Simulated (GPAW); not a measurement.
# A GW run on Al3BP4 (ordered alloy, started on the zincblende lattice) (P-43m) in GPAW, with inputs changed

Aim: change inputs of a GW run on Al3BP4 (ordered alloy, started on the zincblende lattice) (P-43m) and see what moves.

Calculated with GPAW 26.7.0; PBE and many-body steps on it, plane waves.

The structure was built from a prototype and need not be the compound's stable phase.

## Step 1: The structure

The structure is cubic, space group P-43m (No. 215). The conventional cell has a = 5.280 Å, b = 5.280 Å, c = 5.280 Å, α = 90.00°, β = 90.00°, γ = 90.00°. B has 4 P at 2.07 Å nearest. Nearest to P lie 1 B at 2.07 Å and 3 Al at 2.37 Å. Al has 4 P at 2.37 Å nearest. Farther neighbours are not listed.

Structure file:

```xyz
8
Lattice="5.2802 0.0000 0.0000 0.0000 5.2802 0.0000 0.0000 0.0000 5.2802" Properties=species:S:1:pos:R:3 pbc="T T T"
B     0.0000    0.0000    0.0000
P     1.1936    1.1936    1.1936
Al    2.6401    2.6401    0.0000
P     4.0866    4.0866    1.1936
Al    2.6401    0.0000    2.6401
P     4.0866    1.1936    4.0866
Al    0.0000    2.6401    2.6401
P     1.1936    4.0866    4.0866
```

The structure was relaxed with PBE. The structure type comes from a generator and need not be one that this composition takes. The runs that relaxed it are not among those shown.

## Step 2: Base

This step: GPAW 26.7.0; G0W0 on PBE, plane waves, PAW.

Now the one-shot GW correction: screening in the RPA, then the self-energy of the levels asked for.

run.py reads:

```python
import json
import numpy as np
from gpaw.mpi import world
from gpaw.response.g0w0 import G0W0

gw = G0W0('full.gpw',
    filename='gw',
    kpts=[0, 3],
    bands=(14, 18),
    ecut=39,
    nbands=81,
    integrate_gamma='WS',
    ppa=True)
gw.calculate()
res = {mode: {k: v for k, v in r.items() if k != 'sigma_eskwn'}
       for mode, r in gw.all_results.items()}

if world.rank == 0:
    with open('result.json', 'w') as f:
        json.dump(res, f, default=lambda x: x.tolist())
```

On the command line:

```bash
$ mpirun -n 4 gpaw python run.py
```

Numbers of over 12 decimals in the logs are rounded to 6 here.

Log:

```text
Using integrator: PointIntegrator
FrequencyGridDescriptor(from 0.000+0.000j to 0.000+27.211j eV, 2 points)
Nonperiodic BCs:  [False False False]
Using integrator: PointIntegrator
FrequencyGridDescriptor(from 0.000+0.000j to 0.000+27.211j eV, 2 points)
Nonperiodic BCs:  [False False False]
  ___  _ _ _
 |   || | | |
 | | || | | |
 |__ ||_____|
 |___|

BZ k-points: Symmetries present (total): 24

  [... matrices ...]
8 k-points: 2 x 2 x 2 Monkhorst-Pack grid + [1/4,1/4,1/4]
4 k-points in the irreducible part of the Brillouin zone
       k-points in crystal coordinates                weights
   0:     0.00000000    0.00000000    0.00000000          1/8
   1:     0.50000000    0.00000000    0.00000000          3/8
   2:     0.50000000    0.50000000    0.00000000          3/8
   3:     0.50000000    0.50000000    0.50000000          1/8

Distributing spins, k-points and bands (1 x 2 x 4) over 4 processes
Number of blocks: 1

Quasi particle states:
k-points (IBZ indices): [0, 3]
Band range: (14, 18)
  [... matrices ...]
Computational parameters:
Plane wave cut-off: 39 eV
Number of bands: 81
Coulomb cutoff: None
Broadening: 0.1 eV

fxc modes: GW
Kernel: RPA
Using Godby-Needs plasmon-pole approximation:
  Fitting energy: i*E0, E0 = 1.000 Hartree
Summing all q:

Calculating screened Coulomb potential
No Coulomb truncation
FrequencyGridDescriptor(from 0.000+0.000j to 0.000+27.211j eV, 2 points)
Removing empty qpoint cache files...

Calculating chi0 body with:
    Ground state adapter containing:
    Number of spins: 1
    Number of kpoints: 8
    Number of irreducible kpoints: 4
    Number of completely occupied states: 16
    Number of partially occupied states: 16
    Occupied states memory: 6.591796875 M / cpu

    Linear response parametrization:
    q_c: [0.0, 0.0, 0.0]
    Number of frequency points: 2
    Planewave cutoff: 39.0
    Number of bands: 81
    Number of planewaves: 81
    Broadening (eta): 1e-06
    comm.size: 4
    kncomm.size: 4
    blockcomm.size: 1

    Memory estimate of potentially large arrays:
        chi0_wGG: 0.200226 M / cpu
Integrating chi0 body.

Symmetries of q_c:
    Direct symmetries (Uq -> q): 24
    Indirect symmetries (TUq -> q): 24
In total 48 allowed symmetries.

  [... matrices ...]
4 groups of equivalent kpoints. 50.0% reduction.

Integral kind: response function
Integrating chi0 head and wings.

Symmetries of q_c:
    Direct symmetries (Uq -> q): 24
    Indirect symmetries (TUq -> q): 24
In total 48 allowed symmetries.

  [... matrices ...]
4 groups of equivalent kpoints. 50.0% reduction.

Integral kind: response function wings

Calculating chi0 body with:
    Ground state adapter containing:
    Number of spins: 1
    Number of kpoints: 8
    Number of irreducible kpoints: 4
    Number of completely occupied states: 16
    Number of partially occupied states: 16
    Occupied states memory: 6.591796875 M / cpu

    Linear response parametrization:
[... the further q-points ...]

Results:
f:      Occupation numbers
eps:     KS-eigenvalues [eV]
vxc:     KS vxc [eV]
exx:     Exact exchange [eV]
sigma:   Self-energies [eV]
dsigma:  Self-energy derivatives
Z:       Renormalization factors
qp:      QP-energies [eV]

k-point 0 (0): (0.000, 0.000, 0.000)                GW
band       f     eps     vxc     exx   sigma  dsigma       Z      qp
                                                                   GW
  14   1.000   5.008 -13.915 -15.804   2.145  -0.269   0.788   5.210
  15   1.000   5.008 -13.915 -15.804   2.145  -0.269   0.788   5.210
  16   0.000   6.423  -9.683  -5.851  -3.247  -0.245   0.803   6.893
  17   0.000   6.423  -9.683  -5.851  -3.247  -0.245   0.803   6.893

k-point 1 (3): (0.500, 0.500, 0.500)                GW
band       f     eps     vxc     exx   sigma  dsigma       Z      qp
                                                                   GW
  14   1.000   4.434 -13.688 -15.976   2.410  -0.278   0.783   4.530
  15   1.000   4.434 -13.688 -15.976   2.411  -0.278   0.783   4.530
  16   0.000   6.044 -11.577  -7.434  -3.267  -0.260   0.794   6.739
  17   0.000   7.967 -12.521  -7.872  -3.538  -0.255   0.797   8.852
```

It took 9.9 s on 4 MPI ranks of Arm Neoverse V1, shared host; peak memory 1.4 GiB.

This step gave:

- G0W0 gap on the points computed: 1.529 eV
- least direct G0W0 gap on the computed points: 1.683 eV
- Z at the valence top: 0.7881
- Z at the conduction bottom: 0.7939
- starting gap on the mesh: 1.036 eV
- k of the valence top: 0, 0, 0
- k of the conduction bottom: 0.5, 0.5, 0.5

The gap on the mesh goes from 1.04 eV to 1.53 eV, a correction of +0.49 eV.

## Step 3: Fit frequency of the plasmon pole

Changes to run.py since step 2:

```diff
@@ -9,6 +9,7 @@
     bands=(14, 18),
-    ecut=39,
-    nbands=81,
+    ecut=52,
+    nbands=125,
     integrate_gamma='WS',
-    ppa=True)
+    ppa=True,
+    E0=50.0)
 gw.calculate()
```

On the command line:

```bash
$ mpirun -n 4 gpaw python run.py
```

Log:

```text
Using integrator: PointIntegrator
FrequencyGridDescriptor(from 0.000+0.000j to 0.000+50.000j eV, 2 points)
Nonperiodic BCs:  [False False False]
Using integrator: PointIntegrator
FrequencyGridDescriptor(from 0.000+0.000j to 0.000+50.000j eV, 2 points)
Nonperiodic BCs:  [False False False]
  ___  _ _ _
 |   || | | |
 | | || | | |
 |__ ||_____|
 |___|

BZ k-points: Symmetries present (total): 24

  [... matrices ...]
8 k-points: 2 x 2 x 2 Monkhorst-Pack grid + [1/4,1/4,1/4]
4 k-points in the irreducible part of the Brillouin zone
       k-points in crystal coordinates                weights
   0:     0.00000000    0.00000000    0.00000000          1/8
   1:     0.50000000    0.00000000    0.00000000          3/8
   2:     0.50000000    0.50000000    0.00000000          3/8
   3:     0.50000000    0.50000000    0.50000000          1/8

Distributing spins, k-points and bands (1 x 2 x 4) over 4 processes
Number of blocks: 1

Quasi particle states:
k-points (IBZ indices): [0, 3]
Band range: (14, 18)
  [... matrices ...]
Computational parameters:
Plane wave cut-off: 52 eV
Number of bands: 125
Coulomb cutoff: None
Broadening: 0.1 eV

fxc modes: GW
Kernel: RPA
Using Godby-Needs plasmon-pole approximation:
  Fitting energy: i*E0, E0 = 1.837 Hartree
Summing all q:

Calculating screened Coulomb potential
No Coulomb truncation
FrequencyGridDescriptor(from 0.000+0.000j to 0.000+50.000j eV, 2 points)
Removing empty qpoint cache files...

Calculating chi0 body with:
    Ground state adapter containing:
    Number of spins: 1
    Number of kpoints: 8
    Number of irreducible kpoints: 4
    Number of completely occupied states: 16
    Number of partially occupied states: 16
    Occupied states memory: 6.591796875 M / cpu

    Linear response parametrization:
    q_c: [0.0, 0.0, 0.0]
    Number of frequency points: 2
    Planewave cutoff: 52.0
    Number of bands: 125
    Number of planewaves: 123
    Broadening (eta): 1e-06
    comm.size: 4
    kncomm.size: 4
    blockcomm.size: 1

    Memory estimate of potentially large arrays:
        chi0_wGG: 0.461700 M / cpu
Integrating chi0 body.

Symmetries of q_c:
    Direct symmetries (Uq -> q): 24
    Indirect symmetries (TUq -> q): 24
In total 48 allowed symmetries.

  [... matrices ...]
4 groups of equivalent kpoints. 50.0% reduction.

Integral kind: response function
Integrating chi0 head and wings.

Symmetries of q_c:
    Direct symmetries (Uq -> q): 24
    Indirect symmetries (TUq -> q): 24
In total 48 allowed symmetries.

  [... matrices ...]
4 groups of equivalent kpoints. 50.0% reduction.

Integral kind: response function wings

Calculating chi0 body with:
    Ground state adapter containing:
    Number of spins: 1
    Number of kpoints: 8
    Number of irreducible kpoints: 4
    Number of completely occupied states: 16
    Number of partially occupied states: 16
    Occupied states memory: 6.591796875 M / cpu

    Linear response parametrization:
[... the further q-points ...]

Results:
f:      Occupation numbers
eps:     KS-eigenvalues [eV]
vxc:     KS vxc [eV]
exx:     Exact exchange [eV]
sigma:   Self-energies [eV]
dsigma:  Self-energy derivatives
Z:       Renormalization factors
qp:      QP-energies [eV]

k-point 0 (0): (0.000, 0.000, 0.000)                GW
band       f     eps     vxc     exx   sigma  dsigma       Z      qp
                                                                   GW
  14   1.000   5.008 -13.915 -15.804   1.801  -0.272   0.786   4.939
  15   1.000   5.008 -13.915 -15.804   1.801  -0.272   0.786   4.939
  16   0.000   6.423  -9.683  -5.851  -3.503  -0.244   0.804   6.687
[...]
k-point 1 (3): (0.500, 0.500, 0.500)                GW
band       f     eps     vxc     exx   sigma  dsigma       Z      qp
                                                                   GW
[...]
16   0.000   6.044 -11.577  -7.434  -3.512  -0.261   0.793   6.544
  17   0.000   7.967 -12.521  -7.872  -3.848  -0.256   0.796   8.605
```

Elapsed: 14 s, on 4 MPI ranks; peak memory 1.4 GiB; 54 s of CPU time.

This step gave:

* G0W0 gap on the points computed: 1.605 eV
* least direct G0W0 gap on the computed points: 1.748 eV
* Z at the valence top: 0.7863
* Z at the conduction bottom: 0.7928
* starting gap on the mesh: 1.036 eV
* k of the valence top: 0, 0, 0
* k of the conduction bottom: 0.5, 0.5, 0.5

Against G0W0 in GPAW (2×2×2 mesh, 81 bands, screening to 39 eV, Godby-Needs plasmon pole), the gap moves by +0.076 eV.

## Step 4: No empty band in the sums

Changes to run.py since step 3:

```diff
@@ -10,6 +10,5 @@
     ecut=52,
-    nbands=125,
+    nbands=16,
     integrate_gamma='WS',
-    ppa=True,
-    E0=50.0)
+    ppa=True)
 gw.calculate()
```

On the command line:

```bash
$ mpirun -n 4 gpaw python run.py
```

Log:

```text
Using integrator: PointIntegrator
FrequencyGridDescriptor(from 0.000+0.000j to 0.000+27.211j eV, 2 points)
Nonperiodic BCs:  [False False False]
Using integrator: PointIntegrator
FrequencyGridDescriptor(from 0.000+0.000j to 0.000+27.211j eV, 2 points)
Nonperiodic BCs:  [False False False]
  ___  _ _ _
 |   || | | |
 | | || | | |
 |__ ||_____|
 |___|

BZ k-points: Symmetries present (total): 24

  [... matrices ...]
8 k-points: 2 x 2 x 2 Monkhorst-Pack grid + [1/4,1/4,1/4]
4 k-points in the irreducible part of the Brillouin zone
       k-points in crystal coordinates                weights
   0:     0.00000000    0.00000000    0.00000000          1/8
   1:     0.50000000    0.00000000    0.00000000          3/8
   2:     0.50000000    0.50000000    0.00000000          3/8
   3:     0.50000000    0.50000000    0.50000000          1/8

Distributing spins, k-points and bands (1 x 2 x 4) over 4 processes
Number of blocks: 1

Quasi particle states:
k-points (IBZ indices): [0, 3]
Band range: (14, 18)
  [... matrices ...]
Computational parameters:
Plane wave cut-off: 52 eV
Number of bands: 16
Coulomb cutoff: None
Broadening: 0.1 eV

fxc modes: GW
Kernel: RPA
Using Godby-Needs plasmon-pole approximation:
  Fitting energy: i*E0, E0 = 1.000 Hartree
Summing all q:

Calculating screened Coulomb potential
No Coulomb truncation
FrequencyGridDescriptor(from 0.000+0.000j to 0.000+27.211j eV, 2 points)
Removing empty qpoint cache files...

Calculating chi0 body with:
    Ground state adapter containing:
    Number of spins: 1
    Number of kpoints: 8
    Number of irreducible kpoints: 4
    Number of completely occupied states: 16
    Number of partially occupied states: 16
    Occupied states memory: 6.591796875 M / cpu

    Linear response parametrization:
    q_c: [0.0, 0.0, 0.0]
    Number of frequency points: 2
    Planewave cutoff: 52.0
    Number of bands: 16
    Number of planewaves: 123
    Broadening (eta): 1e-06
    comm.size: 4
    kncomm.size: 4
    blockcomm.size: 1

    Memory estimate of potentially large arrays:
        chi0_wGG: 0.461700 M / cpu
Integrating chi0 body.

Symmetries of q_c:
    Direct symmetries (Uq -> q): 24
    Indirect symmetries (TUq -> q): 24
In total 48 allowed symmetries.

  [... matrices ...]
4 groups of equivalent kpoints. 50.0% reduction.

Integral kind: response function
Integrating chi0 head and wings.

Symmetries of q_c:
    Direct symmetries (Uq -> q): 24
    Indirect symmetries (TUq -> q): 24
In total 48 allowed symmetries.

  [... matrices ...]
4 groups of equivalent kpoints. 50.0% reduction.

Integral kind: response function wings

Calculating chi0 body with:
    Ground state adapter containing:
    Number of spins: 1
    Number of kpoints: 8
    Number of irreducible kpoints: 4
    Number of completely occupied states: 16
    Number of partially occupied states: 16
    Occupied states memory: 6.591796875 M / cpu

    Linear response parametrization:
[... the further q-points ...]

Results:
f:      Occupation numbers
eps:     KS-eigenvalues [eV]
vxc:     KS vxc [eV]
exx:     Exact exchange [eV]
sigma:   Self-energies [eV]
dsigma:  Self-energy derivatives
Z:       Renormalization factors
qp:      QP-energies [eV]

k-point 0 (0): (0.000, 0.000, 0.000)                GW
band       f     eps     vxc     exx   sigma  dsigma       Z      qp
                                                                   GW
  14   1.000   5.008 -13.915 -15.804     nan     nan     nan     nan
  15   1.000   5.008 -13.915 -15.804     nan     nan     nan     nan
  16   0.000   6.423  -9.683  -5.851     nan     nan     nan     nan
[...]
k-point 1 (3): (0.500, 0.500, 0.500)                GW
band       f     eps     vxc     exx   sigma  dsigma       Z      qp
                                                                   GW
[...]
16   0.000   6.044 -11.577  -7.434     nan     nan     nan     nan
  17   0.000   7.967 -12.521  -7.872     nan     nan     nan     nan
```

Wall time 5.9 s (4 MPI ranks); peak memory 1.2 GiB.

The run ended normally, though the input holds a fault or crude settings.

The fault put into this input: no empty band in the sums.

## Step 5: Side by side

Times are wall times on 4 MPI ranks of Arm Neoverse V1, shared host, good to a factor of about two.

```
                              run   mesh  bands  screening cutoff (eV)  DFT gap (eV)  gap on the mesh (eV)  direct (eV)   time
                             base  2×2×2     81                     39         1.036                 1.529        1.683  9.9 s
fit frequency of the plasmon pole  2×2×2    125                     52         1.036                 1.605        1.748   14 s
```

## Step 6: What came out

```
base                              : 1.529 eV
fit frequency of the plasmon pole : 1.605 eV
known limits                      : not at the basis limit; coarse k mesh
```

What this shows: Fit frequency of the plasmon pole: +0.076 eV against base (keys changed: ecut_chi, nbands and E0; the shift is their joint effect). Bands and cutoff are finite, so the gap is not at the basis limit. The miss can reach some tenths of an eV and take either sign; the mesh is an error of its own. These stock PAW sets were not made for GW. In the G0W0 runs levels were corrected at 2 k points alone, so a gap called «on the mesh» is the least over those, and an edge elsewhere would be missed. The 2×2×2 mesh is coarse for this cell, which bears on the long-range parts of exchange and screening.

[Paths, hosts, dates, memory and timing lines, banners, echoed tables and standing remarks are left out of the program output.]

[Logs are printed without paths, hosts, clocks, repeated set-up lines and the standing remarks that a program may print on its own settings, such as how far it seeks lower states.]

[Runs of the session that timed out or met a known fault of the program may be left out.]

[Hosts, paths, dates, database ids (printed as entryN), source tags and the programs' standing remarks are cut or masked in the printed files.]
